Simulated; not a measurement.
# 5-layer 1T-PbCl2 (AA) in a perpendicular field, part 2 of 3

Wanted: the out-of-plane response of the 5-layer 1T-PbCl2 (AA). A positive field points along +c.

Plane-wave DFT, PBE-D3(BJ), built-in PAW.

So far. Step 2 (Relaxing the slab): The lattice constant a goes from 3.375 to 4.350 Å.

### Step 3. Atoms held, field 0, start network

A sawtooth potential applies the field, turning back in the middle of the vacuum. With the dipole correction the typed value is the field outside the slab. The induced dipole is small, so the SCF threshold is tight.

The cell differs from the one that the last finished run ended in (c 84.772 → 43.785 Å).

File input.yaml:

```yaml
crystal:
  lattice:
    - [4.3504710442, 0.0, 0.0]
    - [-2.1752355221, 3.7676184427, 0.0]
    - [0.0, 0.0, 43.784675918]
  atoms:
    - { symbol: Cl, position: [0.6666666667, 0.3333333333, 0.2055513673] }
    - { symbol: Pb, position: [0.0, 0.0, 0.2398859633] }
    - { symbol: Cl, position: [0.3333333333, 0.6666666667, 0.2739713825] }
    - { symbol: Cl, position: [0.6666666667, 0.3333333333, 0.3360474996] }
    - { symbol: Pb, position: [0.0, 0.0, 0.3700881847] }
    - { symbol: Cl, position: [0.3333333333, 0.6666666667, 0.4041188546] }
    - { symbol: Cl, position: [0.6666666667, 0.3333333333, 0.4659717994] }
    - { symbol: Pb, position: [0.0, 0.0, 0.5] }
    - { symbol: Cl, position: [0.3333333333, 0.6666666667, 0.5340282006] }
    - { symbol: Cl, position: [0.6666666667, 0.3333333333, 0.5958811454] }
    - { symbol: Pb, position: [0.0, 0.0, 0.6299118153] }
    - { symbol: Cl, position: [0.3333333333, 0.6666666667, 0.6639525004] }
    - { symbol: Cl, position: [0.6666666667, 0.3333333333, 0.7260286175] }
    - { symbol: Pb, position: [0.0, 0.0, 0.7601140367] }
    - { symbol: Cl, position: [0.3333333333, 0.6666666667, 0.7944486327] }
kpoints:
  mp_grid: { grid: [18, 18, 1] }
  band_path:
    path: [[0, 0, 0], [0.5, 0, 0], [0.33333333, 0.33333333, 0], [0, 0, 0]]
    npoints: 16
hamiltonian:
  xc: pbe
  dispersion: d3bj
scf:
  occupations: { method: fermi_dirac, width: 0.02585 }
  convergence: { dr2_threshold: 1.0e-10 }
efield:
  axis: 3
  dipole_correction: true
  ramp_position: 0.97
  ramp_width: 0.06
  amplitude: 0
output:
  dos: { projected: true, e_range: [-6, 5] }
  write_potential: true
  write_density: true
  volumetric_format: npy
  elf: true
```

Launch:

```sh
> dft run input.yaml --threads 4 --pin off --max-ram 8192MiB --backend cpu --events-out ev --progress --plain --runs-dir out
```

Numbers of over 12 decimals in the logs are rounded to 6 here.

Output:

```text
[...]
Crystal: 15 atoms, lattice volume = 717.671 Å³
Basis set: ecut = 420 eV, 14133 PW (Γ)
Bands: 85, of which v1, the nominal top of the filled ones, is band 70 counted from 1 (69 counted from 0)
Symmetry: 6 space group operations
k-points: 37 of 324 (time reversal used)
[...]
SCF iter   1: F=—  HF=-70347.077807 eV  |F-HF|=—  |Δ(HF+E_count)|=         —  Δρ=8.43e-4  dr2=1.16e-2  ethr=1.77e-3  p=0.000 e·Å  D=1.93e-13 V/Å  ΔV_dip=-0.00 eV  dr2_dipole=3.68e-10  V_vac-E_F(+/−)=5.78/5.78 eV  ⟨swp⟩=9.5  Hψ=14928  notcnv=0  defer=9
efield: sawtooth ramp at fractional position 0.9700 (set: `efield.ramp_position`, or a place that a band, a saddle search or an elastic batch's reference lends), width 0.0600; the density the first Hamiltonian is built on has a dipole p = 0.000 e·Å; the dipole correction subtracts the counter field D = 1.93e-13 V/Å, which shifts the + side's vacuum level by -0.00 eV against the − side's; the planar-averaged density in the ramp window peaks in size at 3.6e-6 e/Å³
[...]
SCF iter   2: F=—  HF=-70347.077471 eV  |F-HF|=—  |Δ(HF+E_count)|=   3.35e-4  Δρ=3.18e-4  dr2=1.17e-3  ethr=8.26e-6  p=-0.000 e·Å  D=-3.00e-6 V/Å  ΔV_dip=0.00 eV  dr2_dipole=7.04e-15  V_vac-E_F(+/−)=5.73/5.73 eV  ⟨swp⟩=2.0  Hψ=6374  notcnv=0  defer=271
[...]
SCF iter  10: F=-70347.078157 eV  HF=-70347.078157 eV  |F-HF|=0.00e0  |Δ(HF+E_count)|=  5.82e-11  Δρ=3.08e-8  dr2=7.49e-12  ethr=1.00e-12  p=0.000 e·Å  D=1.54e-8 V/Å  ΔV_dip=-0.00 eV  dr2_dipole=6.57e-15  V_vac-E_F(+/−)=5.75/5.75 eV  ⟨swp⟩=7.2  Hψ=10937  notcnv=0
SCF 1 converged in 10 iterations: F = -70347.078157 eV  dr2 = 7.49e-12
[...]
NSCF: frozen V_eff on 49 k-points
efield: sawtooth ramp at fractional position 0.9700 (kept from the solve that this one continues, or follows in the run), width 0.0600; the density the first Hamiltonian is built on has a dipole p = 0.000 e·Å; the dipole correction subtracts the counter field D = 1.54e-8 V/Å, which shifts the + side's vacuum level by -0.00 eV against the − side's; the planar-averaged density in the ramp window peaks in size at 3.6e-7 e/Å³
[...]
SCF converged after 10 iterations
Free energy (F): -70347.078157 eV
[...]
Internal energy: -70347.078157 eV  (E = F + TS)
E sigma→0 (E₀):  -70347.078157 eV
Fermi energy:    0.924132 eV
Dipole field:    D = -0.000000 V/Å  (p = -0.000000 e·Å, saw-weighted, corrected)
Work function:   Φ+ = 5.7457 eV   Φ− = 5.7457 eV
Levels:          The Fermi level and band energies are counted from a zero that moves with the ramp; work functions are not
[...]
--- Band table (eV; the first three rows and the last of 37) ---
  k-point 0: bands = [... 66 lower, -1.2040, -1.0476, -0.9127, -0.8207, 2.2979, 2.3563, 2.4371, 2.5208, ... 11 higher]
  k-point 1: bands = [... 66 lower, -1.1835, -1.0355, -0.9160, -0.8370, 2.3706, 2.4267, 2.5043, 2.5857, ... 11 higher]
  k-point 2: bands = [... 66 lower, -1.1116, -1.0078, -0.9273, -0.8744, 2.5601, 2.6133, 2.6863, 2.7639, ... 11 higher]
  k-point 36: bands = [... 66 lower, -0.7796, -0.6650, -0.5603, -0.4868, 4.3048, 4.3048, 4.3745, 4.3745, ... 11 higher]
```

It took 2.7 min on 4 threads of Arm Neoverse V1, shared host; peak memory 3.3 GiB; 11 min of CPU time.

This step gave:

```yaml
dipole_along_the_normal: -1.67e-7 e·Å
gap_along_the_path: 2.785 eV
smallest_direct_gap_along_the_path: 3.119 eV
ionisation_energy_upper_face: 7.157 eV
electron_affinity_upper_face: 4.372 eV
gap_the_smaller_of_path_and_mesh: 2.785 eV
```

Running mean over a fixed 2.8 Å (it still follows the layers) of the planar mean; the ramp of the sawtooth is left out. The electron's electrostatic potential energy less the Fermi level by z:

z (Å), electron's electrostatic potential energy less the Fermi level (eV) and a bar from the least value:
```
        4       5.75 ##############################
        5       5.75 ##############################
        6       5.73 ##############################
        7       5.33 #############################
        8       2.60 #####################
        9      -1.02 ##########
       10      -4.18 #
       11      -4.20 
       12      -1.10 ##########
       13       1.60 ##################
       14       1.26 #################
       15      -2.30 ######
       16      -4.35 
       17      -3.71 ##
       18       0.08 #############
       19       1.68 ##################
       20       0.42 ##############
       21      -3.44 ###
       22      -4.37 
       23      -2.68 #####
       24       1.04 ################
       25       1.62 ##################
       26      -0.76 ###########
       27      -4.14 #
       28      -4.29 
       29      -1.42 #########
       30       1.54 ##################
       31       1.38 #################
       32      -1.99 #######
       33      -4.31 
       34      -3.87 #
       35      -0.11 #############
       36       3.29 #######################
       37       5.54 #############################
       38       5.74 ##############################
       39       5.75 ##############################
       40       5.75 ##############################
```

The density of states has structure finer than the step of the table below, so its rows give means over 0.25 eV, whole bins alone (the curve runs from -6 to 3.04 eV). Peaks (eV: height): -2.910: 42.8, -2.860: 45.5, -2.800: 39.9, -2.750: 42.8, -2.420: 38.9, -1.780: 37.6, -1.700: 41.6.

The density of states by energy, zero at the Fermi level of the run, which the smearing sets inside the gap; means over each step:

| energy (eV) | density of states (states/eV a cell) |
| --- | --- |
| -5.00 | 0 |
| -4.75 | 1.12 |
| -4.50 | 9.54 |
| -4.25 | 16.9 |
| -4.00 | 20.1 |
| -3.75 | 19.6 |
| -3.50 | 23.1 |
| -3.25 | 21.6 |
| -3.00 | 24.5 |
| -2.75 | 35.5 |
| -2.50 | 25.7 |
| -2.25 | 2.32 |
| -2.00 | 7.90 |
| -1.75 | 28.1 |
| -1.50 | 3.45 |
| -1.25 | 0 |
| -1.00 | 0 |
| -0.75 | 0 |
| -0.50 | 0 |
| -0.25 | 0 |
| 0.00 | 0 |
| 0.25 | 0 |
| 0.50 | 0 |
| 0.75 | 0 |
| 1.00 | 0 |
| 1.25 | 0.00342 |
| 1.50 | 0.730 |
| 1.75 | 1.99 |
| 2.00 | 2.98 |
| 2.25 | 6.99 |
| 2.50 | 12.4 |
| 2.75 | 7.47 |

Projected DOS per atom over height of the atomic layer and energy from the Fermi level. Layers: Cl Pb Cl Cl Pb Cl Cl Pb Cl Cl Pb Cl Cl Pb Cl from below.

Ten even steps from '0' (0.00 states/eV) to '9' (3.54 states/eV), each cell a mean:
```
040030030030040
040040040040040
010010010010010
000000000000000
000000000000000
000000000000000
000000000000000
000000000000000
000000000000000
000000000000000
000000000000000
414414414414414
101101101101101
606606606606606
906707707707609
515515515515515
415414414414514
324323323323423
001111111111100
000000000000000
000000000000000
000000000000000
```
Columns: height of the atomic layer (Å) from 9 to 34.8 (not evenly spaced); rows upwards: energy from the Fermi level (eV) from -5.96 to 3.04.

The electronic bands at the labelled points (eV, zero at the Fermi level of the run, which the smearing sets inside the gap):

| point | band 67 | band 68 | band 69 | band 70 | band 71 | band 72 | band 73 | band 74 |
| --- | --- | --- | --- | --- | --- | --- | --- | --- |
| Γ | -2.13 | -1.97 | -1.84 | -1.74 | 1.37 | 1.43 | 1.51 | 1.60 |
| halfway | -1.93 | -1.82 | -1.73 | -1.67 | 2.10 | 2.16 | 2.25 | 2.35 |
| M | -1.86 | -1.83 | -1.80 | -1.76 | 2.37 | 2.39 | 2.40 | 2.42 |
| halfway | -1.74 | -1.70 | -1.65 | -1.61 | 2.77 | 2.79 | 2.82 | 2.86 |
| K | -1.70 | -1.59 | -1.48 | -1.41 | 3.38 | 3.38 | 3.45 | 3.45 |
| halfway | -1.80 | -1.77 | -1.73 | -1.71 | 2.46 | 2.52 | 2.61 | 2.69 |
| Γ | -2.13 | -1.97 | -1.84 | -1.74 | 1.37 | 1.43 | 1.51 | 1.60 |

Electrostatic potential energy in the ca plane at fractional y = 0.000, with atoms of Pb within 0.2 Å of it. With pseudopotentials it is smooth inside the atoms' cores, unlike the true potential.

Values in eV, 6 rows by 16 columns, each cell a mean:
```
  7   7   7   7   7   7   6   1 -30 -31   1   5   5  -6 -34 -22
  7   7   7   7   7   7   6   4  -5  -5   4   6   6   2  -8  -1
  7   7   7   7   7   7   6   4   4   4   4   6   6   4   4   4
  7   7   7   7   7   7   6   4   3   3   4   6   6   4   3   3
  7   7   7   7   7   7   6   3 -12 -12   3   6   5   1 -17  -6
  7   7   7   7   7   6   6   0 -32 -32   0   5   5  -9 -33 -25
```
Columns run along c (16.0 Å, from fractional 0.04 to 0.41 of the cell; values clipped at the 3rd and 97th percentile), rows up along a (4.4 Å). Atoms in or near the plane, at fractional coordinates: Pb at (0.24, 0.00), Pb at (0.37, 0.00).

Valence density in the ca plane at fractional y = 0.000, with atoms of Pb within 0.2 Å of it. It is the smooth field of the valence electrons, not physical close to the nuclei.

Ten steps, logarithmic in the rise over the least value, from '0' (0.00 × 1e0 e/Å³) to '9' (8.96 × 1e0 e/Å³), each cell a mean:
```
00000000000000000000125899742000000013689863
00000000000000000000124676531000000012467642
00000000000000000000112333221100000011233321
00000000000000000001111111111110001111111111
00000000000000000011221111122211001222111112
00000000000000000012221101122211001222110112
00000000000000000011221111112110001121111111
00000000000000000001111222211100000111222221
00000000000000000000113455421000000012355432
00000000000000000000125788631000000013578753
00000000000000000000136899742000000014799963
```
Columns run along c (16.0 Å, from fractional 0.04 to 0.41 of the cell), rows up along a (4.4 Å). Atoms in or near the plane, at fractional coordinates: Pb at (0.24, 0.00), Pb at (0.37, 0.00).

ELF in the ca plane at fractional y = 0.000, with atoms of Pb within 0.2 Å of it. It is the smooth field of the valence electrons, not physical close to the nuclei.

Ten even steps from '0' (0.00) to '9' (0.70), each cell a mean:
```
00000000000000000000246201463100000035510255
00000000000000000000135555642000000013554553
00000000000000000112112455321210001211345431
00000000000000001356642111135641004653111123
00000000000000012579984100369962016897310147
00000000000000013589995201379972016998410158
00000000000000002468863111257861015775211125
00000000000000001234322233223431002332233322
00000000000000000001124566531100000012466542
00000000000000000000146423552000000024632364
00000000000000000000256100464100000135500155
```
Columns run along c (16.0 Å, from fractional 0.04 to 0.41 of the cell), rows up along a (4.4 Å). Atoms in or near the plane, at fractional coordinates: Pb at (0.24, 0.00), Pb at (0.37, 0.00).

The gap is 2.78 eV, with the valence edge 7.16 eV and the conduction edge 4.37 eV under the upper vacuum level. Spin-orbit coupling, left out in this run, matters for the bands of elements this heavy.

### Step 4. Single point, field 0.1 V/Å

input.yaml: that of step 3 with these lines changed.

```diff
@@ -37,5 +37,4 @@
   ramp_width: 0.06
-  amplitude: 0
+  amplitude: 0.1
 output:
-  dos: { projected: true, e_range: [-6, 5] }
   write_potential: true
@@ -43,2 +42 @@
   volumetric_format: npy
-  elf: true
```

Output:

```text
[...]
Crystal: 15 atoms, lattice volume = 717.671 Å³
Basis set: ecut = 420 eV, 14133 PW (Γ)
Bands: 85, of which v1, the nominal top of the filled ones, is band 70 counted from 1 (69 counted from 0)
Symmetry: 6 space group operations
k-points: 37 of 324 (time reversal used)
[...]
k-point 0: bands = [... 66 lower, -1.1900, -1.0800, -0.8830, -0.6417, 2.0412, 2.2595, 2.4435, 2.6247, ... 11 higher]
  k-point 1: bands = [... 66 lower, -1.1747, -1.0601, -0.8760, -0.6454, 2.1125, 2.3266, 2.5102, 2.6916, ... 11 higher]
  k-point 2: bands = [... 66 lower, -1.1577, -1.0078, -0.8438, -0.6452, 2.3016, 2.5074, 2.6900, 2.8720, ... 11 higher]
  k-point 36: bands = [... 66 lower, -0.8614, -0.6733, -0.4835, -0.2566, 4.0549, 4.0676, 4.2402, 4.2990, ... 11 higher]
[key lines of the parts left out:]
SCF converged after 12 iterations
Free energy (F): -70347.087038 eV
Fermi energy:    0.915438 eV
Dipole field:    D = 0.044786 V/Å  (p = 0.177626 e·Å, saw-weighted, corrected)
```

Elapsed: 2.8 min, on 4 threads; peak memory 3.1 GiB; 11 min of CPU time.

The dipole is 0.178 e·Å, and the gap 2.298 eV.

### Step 5. Single point, field -0.1 V/Å

input.yaml: that of step 4 with these lines changed.

```diff
@@ -37,3 +37,3 @@
   ramp_width: 0.06
-  amplitude: 0.1
+  amplitude: -0.1
 output:
```

Output:

```text
[...]
Crystal: 15 atoms, lattice volume = 717.671 Å³
Basis set: ecut = 420 eV, 14133 PW (Γ)
Bands: 85, of which v1, the nominal top of the filled ones, is band 70 counted from 1 (69 counted from 0)
Symmetry: 6 space group operations
k-points: 37 of 324 (time reversal used)
[...]
k-point 0: bands = [... 66 lower, -1.1900, -1.0800, -0.8830, -0.6417, 2.0412, 2.2595, 2.4435, 2.6247, ... 11 higher]
  k-point 1: bands = [... 66 lower, -1.1747, -1.0601, -0.8760, -0.6454, 2.1125, 2.3266, 2.5102, 2.6916, ... 11 higher]
  k-point 2: bands = [... 66 lower, -1.1577, -1.0078, -0.8438, -0.6452, 2.3016, 2.5074, 2.6900, 2.8720, ... 11 higher]
  k-point 36: bands = [... 66 lower, -0.8614, -0.6733, -0.4835, -0.2566, 4.0549, 4.0676, 4.2402, 4.2990, ... 11 higher]
[key lines of the parts left out:]
SCF converged after 12 iterations
Free energy (F): -70347.087038 eV
Fermi energy:    0.915438 eV
Dipole field:    D = -0.044786 V/Å  (p = -0.177626 e·Å, saw-weighted, corrected)
```

The job ended after 2.8 min (4 threads; peak memory 3.1 GiB).

The dipole is -0.178 e·Å, and the gap 2.298 eV.

### Step 6. Single point, field 0.2 V/Å

input.yaml: that of step 5 with these lines changed.

```diff
@@ -37,3 +37,3 @@
   ramp_width: 0.06
-  amplitude: -0.1
+  amplitude: 0.2
 output:
```

Output:

```text
[...]
Crystal: 15 atoms, lattice volume = 717.671 Å³
Basis set: ecut = 420 eV, 14133 PW (Γ)
Bands: 85, of which v1, the nominal top of the filled ones, is band 70 counted from 1 (69 counted from 0)
Symmetry: 6 space group operations
k-points: 37 of 324 (time reversal used)
[...]
k-point 0: bands = [... 66 lower, -1.1757, -0.8860, -0.7268, -0.3596, 1.6970, 2.0845, 2.4430, 2.8005, ... 11 higher]
  k-point 1: bands = [... 66 lower, -1.1527, -0.8868, -0.7007, -0.3520, 1.7677, 2.1511, 2.5096, 2.8672, ... 11 higher]
  k-point 2: bands = [... 66 lower, -1.0708, -0.8946, -0.6438, -0.3209, 1.9560, 2.3307, 2.6888, 3.0469, ... 11 higher]
  k-point 36: bands = [... 66 lower, -0.9485, -0.6737, -0.3137, 0.0761, 3.7167, 3.7304, 3.8969, 4.1284, ... 11 higher]
[key lines of the parts left out:]
SCF converged after 12 iterations
Free energy (F): -70347.113684 eV
Fermi energy:    0.911958 eV
Dipole field:    D = 0.089586 V/Å  (p = 0.355308 e·Å, saw-weighted, corrected)
```

It took 2.8 min on 4 threads; peak memory 3.1 GiB.

The dipole is 0.355 e·Å, and the gap 1.621 eV.

(Part 2 of 3 ends here.)

[Logs are printed without paths, hosts, clocks, repeated set-up lines and the standing remarks that a program may print on its own settings, such as how far it seeks lower states.]

[Hosts, paths, dates, database ids (printed as entryN), source tags and the programs' standing remarks are cut or masked in the printed files.]

[Maps of the electrostatic potential energy from the program leave out the sawtooth potential of an applied field or a dipole correction, so their vacuum need not be flat; planar profiles and work functions include it.]
